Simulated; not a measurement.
## The 1T-SnSTe monolayer between two gates

Wanted: Fermi level and gate voltage of the 1T-SnSTe monolayer as it is charged.

Calculated with an electronic-structure code; plane-wave DFT, PBE-D3(BJ), built-in PAW.

## (1) The starting structure

The cell holds 3 atoms: 1 Te, 1 Sn and 1 S. Cell: a = 3.742 Å, b = 3.742 Å, c = 35.831 Å, α = 90.0°, β = 90.0°, γ = 120.0°. Vacuum lies along c.

## (2) Relaxation

The starting cell is a guess, so the in-plane lattice and the atoms are relaxed first, with the slab cut off from its images along the normal.

Contents of input.yaml:

```yaml
crystal:
  lattice:
    - [3.7422765, 0.0, 0.0]
    - [-1.87113825, 3.240906517, 0.0]
    - [0.0, 0.0, 35.8305228466]
  atoms:
    - { symbol: Te, position: [0.6666666667, 0.3333333333, 0.4660830675] }
    - { symbol: Sn, position: [0.0, 0.0, 0.5089542158] }
    - { symbol: S, position: [0.3333333333, 0.6666666667, 0.5339169325] }
  periodic: [true, true, false]
kpoints:
  mp_grid: { grid: [12, 12, 1] }
hamiltonian:
  xc: pbe
  dispersion: d3bj
scf:
  occupations: { method: fermi_dirac, width: 0.05 }
  convergence: { dr2_threshold: 1.0e-09 }
relax:
  f_tol: 0.004
  max_steps: 90
  cell: {}
output:
  write_potential: true
  write_density: true
  volumetric_format: npy
```

Run with:

```
$ dft run input.yaml --threads 4 --pin off --max-ram 6144MiB --backend cpu --events-out ev --progress --plain --runs-dir out
```

Numbers of over 12 decimals in the logs are rounded to 6 here.

Output:

```text
Warning: relax.cell: scf.convergence.dr2_threshold = 1e-9 eV is looser than the 1.9415226538e-10 eV advised for a relaxation that steers and ends on the stress (1e-10 eV for each atom of the cell: 3, times the square of relax.cell.stress_2d_tol = 0.05 N/m over 12.4 Å (the atoms' height at the walk's start and 5 Å past either face), 4.022e-2 GPa, over a crystal's default 0.05). What an SCF threshold leaves in a stress goes as its square root, and in the free energy as the threshold itself, and one threshold admits the most on a small cell: [figures from the program's tests cut] Set scf.convergence.dr2_threshold to 1.9415226538e-10 eV or tighter. [rest of the remark cut]
Engine: dft, x86_64-unknown-linux-gnu
Pseudopotentials: kind: paw
Pseudopotential: Te, paw, valence charge 16, recommended cutoff 420 eV (normal), Te.paw
Pseudopotential: Sn, paw, valence charge 14, recommended cutoff 420 eV (normal), Sn.paw
Pseudopotential: S, paw, valence charge 6, recommended cutoff 420 eV (normal), S.paw
Functional definition: PBE
  parameter kappa = 0.804
  parameter beta = 0.066725
  exchange = pbe_x(kappa = kappa, mu = beta*pi^2/3)
  correlation = pbe_c(beta = beta)
Crystal: 3 atoms, lattice volume = 434.566 Å³
Basis set: ecut = 420 eV, 8519 PW (Γ), exchange–correlation on 54×54×480 points (8 copies of the dense FFT grid, shifted against one another)
Bands: 22, of which v1, the nominal top of the filled ones, is band 18 counted from 1 (17 counted from 0)
Symmetry: 6 space group operations
Space group: P3m1 (ITA 156), of the structure as read, at distance tolerance 7.6e-5 Å
k-points: 19 of 144 (time reversal used)
Non-local potential: Te, projectors of the file, l = 0: 2, l = 1: 2, l = 2: 2, l = 3: 2
Non-local potential: Sn, projectors of the file, l = 0: 2, l = 1: 2, l = 2: 2, l = 3: 2
Non-local potential: S, projectors of the file, l = 0: 2, l = 1: 2, l = 2: 2
PAW form: soft (Blöchl's): semilocal exchange-correlation on the pseudo side does not see the compensation charge
PAW one-centre angular grid: Te, 590 points (default); XC on 64 Gauss nodes
PAW one-centre angular grid: Sn, 590 points (default); XC on 64 Gauss nodes
PAW one-centre angular grid: S, 110 points (default); XC on 64 Gauss nodes
Initial density: superposition of atomic densities (neutral atoms: chi_scale 0, normalization atom), corrected by the library's trained network
Initial wavefunctions: pseudopotential atomic-orbital guess
Functional: x = pbe(κ = 0.804, μ = 0.219515), c = pbe(β = 0.066725)
SCF iter   1: F=—  HF=-13904.850494 eV  |F-HF|=—  |Δ(HF+E_count)|=         —  Δρ=1.82e-3  dr2=3.34e-2  ethr=1.77e-3  ⟨swp⟩=18.3  Hψ=4111  notcnv=0
preconditioner: auto → Resta (q_TF=auto, 1.801 Å⁻¹)  ε∞=1.5  [insulator: Δε(μ)=0.678 eV  Ē_g=10.085 eV  σ=0.050 eV  W_gap=1.00  n_scr=20 (ndim 8)  ℏωp=7.1 eV  f_vac=0.813  D(μ)=0.00/eV (n_scr^D=0)  ε∞_Penn≈1.5  vacuum switching on, ρ_ref=7.4e-3 e/Å³]
SCF iter   2: F=—  HF=-13904.851281 eV  |F-HF|=—  |Δ(HF+E_count)|=   7.87e-4  Δρ=1.15e-3  dr2=6.49e-2  ethr=9.29e-5  ⟨swp⟩=5.5  Hψ=1386  notcnv=0
SCF iter   3: F=—  HF=-13904.845206 eV  |F-HF|=—  |Δ(HF+E_count)|=   6.08e-3  Δρ=6.83e-4  dr2=1.20e-2  ethr=9.29e-5  ⟨swp⟩=5.3  Hψ=913  notcnv=0  defer=1
SCF iter   4: F=—  HF=-13904.844299 eV  |F-HF|=—  |Δ(HF+E_count)|=   9.07e-4  Δρ=2.88e-4  dr2=1.02e-3  ethr=3.32e-5  ⟨swp⟩=2.6  Hψ=567  notcnv=0
SCF iter   5: F=—  HF=-13904.844448 eV  |F-HF|=—  |Δ(HF+E_count)|=   1.49e-4  Δρ=6.39e-5  dr2=1.88e-5  ethr=2.83e-6  ⟨swp⟩=3.5  Hψ=863  notcnv=0
SCF iter   6: F=—  HF=-13904.844469 eV  |F-HF|=—  |Δ(HF+E_count)|=   2.10e-5  Δρ=1.88e-5  dr2=1.33e-6  ethr=5.22e-8  ⟨swp⟩=3.6  Hψ=1051  notcnv=0
SCF iter   7: F=—  HF=-13904.844496 eV  |F-HF|=—  |Δ(HF+E_count)|=   2.67e-5  Δρ=8.91e-6  dr2=4.20e-7  ethr=3.71e-9  ⟨swp⟩=3.0  Hψ=902  notcnv=0
SCF iter   8: F=—  HF=-13904.844496 eV  |F-HF|=—  |Δ(HF+E_count)|=   4.08e-9  Δρ=1.83e-6  dr2=2.42e-8  ethr=1.17e-9  ⟨swp⟩=2.8  Hψ=850  notcnv=0
SCF iter   9: F=—  HF=-13904.844496 eV  |F-HF|=—  |Δ(HF+E_count)|=   2.86e-9  Δρ=6.24e-7  dr2=1.87e-9  ethr=6.73e-11  ⟨swp⟩=3.2  Hψ=953  notcnv=0
SCF iter  10: F=-13904.844496 eV  HF=-13904.844496 eV  |F-HF|=6.91e-11  |Δ(HF+E_count)|=   3.39e-9  Δρ=2.29e-7  dr2=3.58e-10  ethr=2.78e-12  ⟨swp⟩=13.4  Hψ=3466  notcnv=0
SCF 1 converged in 10 iterations: F = -13904.844496 eV  dr2 = 3.58e-10
  greatest PAW one-centre occupation: 0.998 electrons in one spin orbital (limit 2), on the Te atom at site 0 (counted from 0), in its partial waves of l = 2
relax step   1: F+E_penalty+E_count = -13904.84449557 eV  Δ(F+E_penalty+E_count) = +0.000e0 eV  max|allowed force component| = 5.597e0 eV/Å  Δτ_max = 0.0000 Å  P = +20.484 N/m  Ω = 434.566 Å³  fix = [c, alpha, beta]  reactions: c +0.000 N/m  (10 SCF iters, accepted)
Crystal: 3 atoms, lattice volume = 442.848 Å³
Basis set: ecut = 420 eV, 8711 PW (Γ), exchange–correlation on 54×54×480 points (8 copies of the dense FFT grid, shifted against one another)
Initial density: handed on by an earlier stage of this run
Initial wavefunctions: those handed on with the density
iter 1 solved again at ethr=3.17e-4 eV; its pass at ethr=3.10e-3 eV (dr2=1.14e-1 eV) is discarded
SCF iter   1: F=—  HF=-13906.598128 eV  |F-HF|=—  |Δ(HF+E_count)|=         —  Δρ=4.22e-3  dr2=1.11e-1  ethr=3.17e-4  ⟨swp⟩=2.1  Hψ=3667  notcnv=0
preconditioner: auto → LDOS  [metal: Δε(μ)=0.128 eV  Ē_g=9.511 eV  σ=0.050 eV  W_gap=0.45  n_scr=20 (ndim 8)  ℏωp=7.1 eV  f_vac=0.804  D(μ)=1.10/eV (n_scr^D=6)  β→1.0]
SCF iter   2: F=—  HF=-13906.600560 eV  |F-HF|=—  |Δ(HF+E_count)|=   2.43e-3  Δρ=2.77e-3  dr2=8.76e-2  ethr=3.09e-4  ⟨swp⟩=4.9  Hψ=1061  notcnv=0
SCF iter   3: F=—  HF=-13906.575219 eV  |F-HF|=—  |Δ(HF+E_count)|=   2.53e-2  Δρ=5.90e-4  dr2=2.48e-3  ethr=2.43e-4  ⟨swp⟩=4.0  Hψ=835  notcnv=0
SCF iter   4: F=—  HF=-13906.574954 eV  |F-HF|=—  |Δ(HF+E_count)|=   2.64e-4  Δρ=1.29e-4  dr2=9.49e-5  ethr=6.90e-6  ⟨swp⟩=3.3  Hψ=892  notcnv=0
SCF iter   5: F=—  HF=-13906.574959 eV  |F-HF|=—  |Δ(HF+E_count)|=   4.27e-6  Δρ=6.69e-5  dr2=2.11e-5  ethr=2.64e-7  ⟨swp⟩=3.2  Hψ=898  notcnv=0
SCF iter   6: F=—  HF=-13906.574952 eV  |F-HF|=—  |Δ(HF+E_count)|=   6.83e-6  Δρ=1.49e-5  dr2=8.89e-7  ethr=5.87e-8  ⟨swp⟩=3.2  Hψ=851  notcnv=0
SCF iter   7: F=—  HF=-13906.574975 eV  |F-HF|=—  |Δ(HF+E_count)|=   2.31e-5  Δρ=4.59e-6  dr2=1.90e-7  ethr=2.47e-9  ⟨swp⟩=3.4  Hψ=939  notcnv=0
SCF iter   8: F=—  HF=-13906.574975 eV  |F-HF|=—  |Δ(HF+E_count)|=   4.77e-8  Δρ=9.24e-7  dr2=3.88e-9  ethr=5.28e-10  ⟨swp⟩=3.4  Hψ=904  notcnv=0
[...]
SCF iter   7: F=—  HF=-13907.320664 eV  |F-HF|=—  |Δ(HF+E_count)|=   2.61e-5  Δρ=3.83e-6  dr2=7.82e-8  ethr=4.05e-9  ⟨swp⟩=3.1  Hψ=871  notcnv=0
SCF iter   8: F=—  HF=-13907.320665 eV  |F-HF|=—  |Δ(HF+E_count)|=   8.97e-8  Δρ=1.06e-6  dr2=7.88e-9  ethr=2.17e-10  ⟨swp⟩=3.7  Hψ=970  notcnv=0
SCF iter   9: F=-13907.320665 eV  HF=-13907.320665 eV  |F-HF|=4.19e-9  |Δ(HF+E_count)|=   5.09e-9  Δρ=2.88e-7  dr2=5.18e-10  ethr=2.78e-12  ⟨swp⟩=12.2  Hψ=3310  notcnv=0
SCF 3 converged in 9 iterations: F = -13907.320665 eV  dr2 = 5.18e-10
relax step   3: F+E_penalty+E_count = -13907.32066459 eV  Δ(F+E_penalty+E_count) = -7.457e-1 eV  max|allowed force component| = 1.192e0 eV/Å  Δτ_max = 0.1947 Å  P = +3.482 N/m  Ω = 443.768 Å³  energy of the carried Pulay correction = -7.070e-4 eV  fix = [c, alpha, beta]  reactions: c +0.000 N/m  (9 SCF iters, accepted)
[...]
relax step   4: F+E_penalty+E_count = -13907.41708524 eV  Δ(F+E_penalty+E_count) = -9.642e-2 eV  max|allowed force component| = 4.804e-1 eV/Å  Δτ_max = 0.2000 Å  P = +0.031 N/m  Ω = 445.818 Å³  energy of the carried Pulay correction = -8.625e-4 eV  fix = [c, alpha, beta]  reactions: c +0.000 N/m  (10 SCF iters, accepted)
[...]
relax step   5: F+E_penalty+E_count = -13907.44383127 eV  Δ(F+E_penalty+E_count) = -2.675e-2 eV  max|allowed force component| = 1.592e-1 eV/Å  Δτ_max = 0.1041 Å  P = +1.203 N/m  Ω = 446.691 Å³  energy of the carried Pulay correction = -9.286e-4 eV  fix = [c, alpha, beta]  reactions: c +0.000 N/m  (9 SCF iters, accepted)
[...]
relax step   6: F+E_penalty+E_count = -13907.45440261 eV  Δ(F+E_penalty+E_count) = -1.057e-2 eV  max|allowed force component| = 5.202e-2 eV/Å  Δτ_max = 0.0099 Å  P = +0.289 N/m  Ω = 454.944 Å³  energy of the carried Pulay correction = -1.546e-3 eV  fix = [c, alpha, beta]  reactions: c +0.000 N/m  (8 SCF iters, accepted)
[...]
relax step   7: F+E_penalty+E_count = -13907.45529678 eV  Δ(F+E_penalty+E_count) = -8.942e-4 eV  max|allowed force component| = 3.135e-2 eV/Å  Δτ_max = 0.0100 Å  P = +0.045 N/m  Ω = 458.622 Å³  energy of the carried Pulay correction = -1.818e-3 eV  fix = [c, alpha, beta]  reactions: c +0.000 N/m  (7 SCF iters, accepted)
[...]
relax step   8: F+E_penalty+E_count = -13907.45532122 eV  Δ(F+E_penalty+E_count) = -2.444e-5 eV  max|allowed force component| = 1.708e-3 eV/Å  Δτ_max = 0.0019 Å  P = -0.004 N/m  Ω = 459.188 Å³  energy of the carried Pulay correction = -1.859e-3 eV  fix = [c, alpha, beta]  reactions: c -0.000 N/m  (6 SCF iters, accepted)
Initial wavefunctions: pseudopotential atomic-orbital guess (no wavefunctions were taken with the density)
iter 1 solved again at ethr=3.61e-6 eV; its pass at ethr=3.10e-3 eV (dr2=1.30e-3 eV) is discarded
SCF iter   1: F=—  HF=-13907.454081 eV  |F-HF|=—  |Δ(HF+E_count)|=         —  Δρ=8.86e-5  dr2=1.12e-6  ethr=3.61e-6  ⟨swp⟩=4.2  Hψ=4817  notcnv=0
eigensolver tolerance schedule: the retry pair's looser diagonalisation over-reported the residual by 1161.35 of it (diagonalisation noise at an unbounded share of the residual, at the tolerance the schedule requests for it); recorded, not acted on — ethr = c·dr2/N_el stays at c = 1.0e-1
preconditioner: auto → LDOS  [metal: Δε(μ)=0.110 eV  Ē_g=8.679 eV  σ=0.050 eV  W_gap=0.49  n_scr=20 (ndim 8)  ℏωp=6.9 eV  f_vac=0.793  D(μ)=1.25/eV (n_scr^D=8)  β→1.0]
SCF iter   2: F=—  HF=-13907.456385 eV  |F-HF|=—  |Δ(HF+E_count)|=   2.30e-3  Δρ=8.45e-6  dr2=2.91e-7  ethr=3.10e-9  ⟨swp⟩=4.9  Hψ=1301  notcnv=0
SCF iter   3: F=—  HF=-13907.456378 eV  |F-HF|=—  |Δ(HF+E_count)|=   6.34e-6  Δρ=2.99e-6  dr2=4.77e-8  ethr=8.07e-10  ⟨swp⟩=3.1  Hψ=945  notcnv=0
SCF iter   4: F=—  HF=-13907.456384 eV  |F-HF|=—  |Δ(HF+E_count)|=   5.60e-6  Δρ=5.70e-7  dr2=1.74e-9  ethr=1.32e-10  ⟨swp⟩=2.6  Hψ=722  notcnv=0
SCF iter   5: F=-13907.456384 eV  HF=-13907.456384 eV  |F-HF|=1.71e-8  |Δ(HF+E_count)|=   5.81e-7  Δρ=2.19e-7  dr2=5.15e-10  ethr=2.78e-12  ⟨swp⟩=17.6  Hψ=3825  notcnv=0
SCF 9 converged in 5 iterations: F = -13907.456384 eV  dr2 = 5.15e-10
relax step   9: F+E_penalty+E_count = -13907.45638438 eV  Δ(F+E_penalty+E_count) = -1.063e-3 eV  max|allowed force component| = 1.783e-3 eV/Å  Δτ_max = 0.0000 Å  P = -0.023 N/m  Ω = 459.188 Å³  fix = [c, alpha, beta]  reactions: c -0.000 N/m  stress off target by 2.34e-2 N/m on what of the cell is left free  SCF on the basis re-selected at this cell (its energy is not comparable with the rows above)  (5 SCF iters)
basis re-selected at this cell: Δ(F+E_penalty+E_count) = -1.063e-3 eV, ΔP = -0.020 N/m vs the last step (what re-selecting the basis moved, of the pressure what is left beyond the Pulay correction that the steps carried, after the strain that the cell walked since its last selection, with what the two solves' SCF thresholds leave and, on support functions, any second-order correction that the steps lacked; it is no m [...]
WARN: The input density's exchange-correlation potential varies sharply where the density is thin. Do not read a vacuum level from v_tot or v_xc, or from such a field of the output density. On a cell that repeats whose density bears no net charge and no dipole along the vacuum's axis use v_es (v_loc + v_h of the components); under efield.dipole_correction with no amplitude use v_es + v_field, which holds any external [...]
SCF converged after 5 iterations
Free energy (F): -13907.456384 eV
Harris-Foulkes:  -13907.456384 eV  (|F-HF|=1.71e-8)
Internal energy: -13907.446161 eV  (E = F + TS)
E sigma→0 (E₀):  -13907.451273 eV
Entropy (-TS):   -0.010224 eV (-3.408 meV/atom)
Fermi energy:    -5.114063 eV
--- Per-component energies (eV) ---
  E_band       = -855.093982
  E_kinetic    = 473.100684
  E_local      = -69919.877652  (includes V_loc(G=0)·N_el)
  E_nonlocal   = -312.682716
  E_hartree    = 34967.936188
  E_xc         = -601.999910
  E_vxc        = -285.311488  (∫ρ·V_xc dr)
  E_paw        = -9402.831947  (= ΣΔE_a)
  E_vpaw       = -746.197015  (= ΣTr[D̂ρ^β])
  E_aug_tail   = -0.000191  (compensation charges beyond the density's cutoff)
  E_ewald      = 30889.701536
  E_disp       = -0.792154  (pairwise vdW)
  E_smearing   = -0.010224  (= −TS)
  E_closure    = -0.000000  (closes the sum)
  Σ components = -13907.456384   (vs F -13907.456384, Δ=0.00e0)
--- Forces (eV/Å), atoms counted from 1 ---
  atom   1  Te     0.00000000    -0.00000000     0.00178328
  atom   2  Sn     0.00000000    -0.00000000    -0.00160896
  atom   3  S      0.00000000    -0.00000000    -0.00017348
  max |Σ_I F_I| component: 8.49e-7 eV/Å
--- 2D stress c σ (N/m, compression-positive) ---
       -0.023403       0.000000       0.000000
        0.000000      -0.023403       0.000000
        0.000000       0.000000      -0.000000
  P = ½ c Tr σ = -0.0234 N/m
--- Band table (eV; the first three rows and the last of 19) ---
  k-point 0: bands = [... 14 lower, -7.0346, -7.0346, -4.8337, -4.8337, -4.6022, -2.1091, -1.4246, -1.4246]
  k-point 1: bands = [... 14 lower, -7.1828, -7.1358, -5.4848, -4.9262, -4.2412, -1.8849, -1.4549, -1.2678]
  k-point 2: bands = [... 14 lower, -7.3915, -7.1193, -6.5349, -5.1496, -3.9429, -2.1118, -0.9185, -0.8986]
  k-point 18: bands = [... 14 lower, -9.2356, -9.1492, -7.0474, -6.5766, -4.5384, -1.3756, -0.7824, -0.1024]
  the weakly bound empty levels are not read free of the cell's end (no_gap_told)
--- Relaxed structure (8 steps of the walk, 8 accepted, 1 SCFs on fresh bases) ---
  F+E_penalty+E_count = -13907.45638438 eV   max|allowed force component| = 1.783e-3 eV/Å   (the final SCF, on the basis selected at the relaxed cell)
  cell:  # Å, volume = 459.1882 Å³
    - [3.846834, 7.738826856820958e-18, 0]
    - [-1.923417, 3.331456, 0]
    - [0, 0, 35.8305228466]
  atoms:
    - { symbol: Te, position: [0.666667, 0.333333, 0.454252] }
    - { symbol: Sn, position: [-1.0576177939310092e-18, 0, 0.507462] }
    - { symbol: S, position: [0.333333, 0.666667, 0.547240] }
```

It took 64 s on 4 threads of Intel Xeon Platinum 8488C (Sapphire Rapids), shared host; peak memory 0.88 GiB.

The steps of the relaxation:

| step | energy less that of the first step (eV) | largest force component (eV/Å) | volume (Å³) |
| --- | --- | --- | --- |
| 1 | 0.0000 | 5.5975 | 434.57 |
| 2 | -1.7305 | 3.6600 | 442.85 |
| 3 | -2.4762 | 1.1924 | 443.77 |
| 4 | -2.5726 | 0.4804 | 445.82 |
| 5 | -2.5993 | 0.1592 | 446.69 |
| 6 | -2.6099 | 0.0520 | 454.94 |
| 7 | -2.6108 | 0.0313 | 458.62 |
| 8 | -2.6108 | 0.0017 | 459.19 |
| 9* | -2.6119 | 0.0018 | 459.19 |

Relaxation steps marked * repeat the geometry before them on a plane-wave basis chosen anew for their cell, so energy and pressure can jump there.

Forces are held to the 6 operations that the run works with; a distortion that breaks them can't arise in this run.

| cell as run | before | after | change |
| --- | --- | --- | --- |
| a (Å) | 3.742 | 3.847 | +2.8 % |
| b (Å) | 3.742 | 3.847 | +2.8 % |

The atoms that moved most (Å, along periodic axes as changes of fractional coordinates times the final cell, across vacuum about the mean position):

| atom | dx | dy | dz | length |
| --- | --- | --- | --- | --- |
| S3 | 0.000 | 0.000 | 0.477 | 0.477 |
| Te1 | 0.000 | 0.000 | -0.424 | 0.424 |
| Sn2 | 0.000 | 0.000 | -0.053 | 0.053 |

Final coordinates:

```xyz
3
Lattice="3.8468 0.0000 0.0000 -1.9234 3.3315 0.0000 0.0000 0.0000 35.8305" Properties=species:S:1:pos:R:3
Te    1.9234    1.1105   16.2761
Sn    0.0000    0.0000   18.1826
S     0.0000    2.2210   19.6079
```

Numbers from this step:

```
energy at zero smearing : -13907.4513 eV
```

The lattice constant a goes from 3.742 to 3.847 Å.

(Part 1 of 3 ends here.)

[Logs are printed without paths, hosts, clocks, repeated set-up lines and the standing remarks that a program may print on its own settings, such as how far it seeks lower states.]

[Hosts, paths, dates, database ids (printed as entryN), source tags and the programs' standing remarks are cut or masked in the printed files.]

[Maps of the electrostatic potential energy from the program leave out the sawtooth potential of an applied field or a dipole correction, so their vacuum need not be flat; planar profiles and work functions include it.]
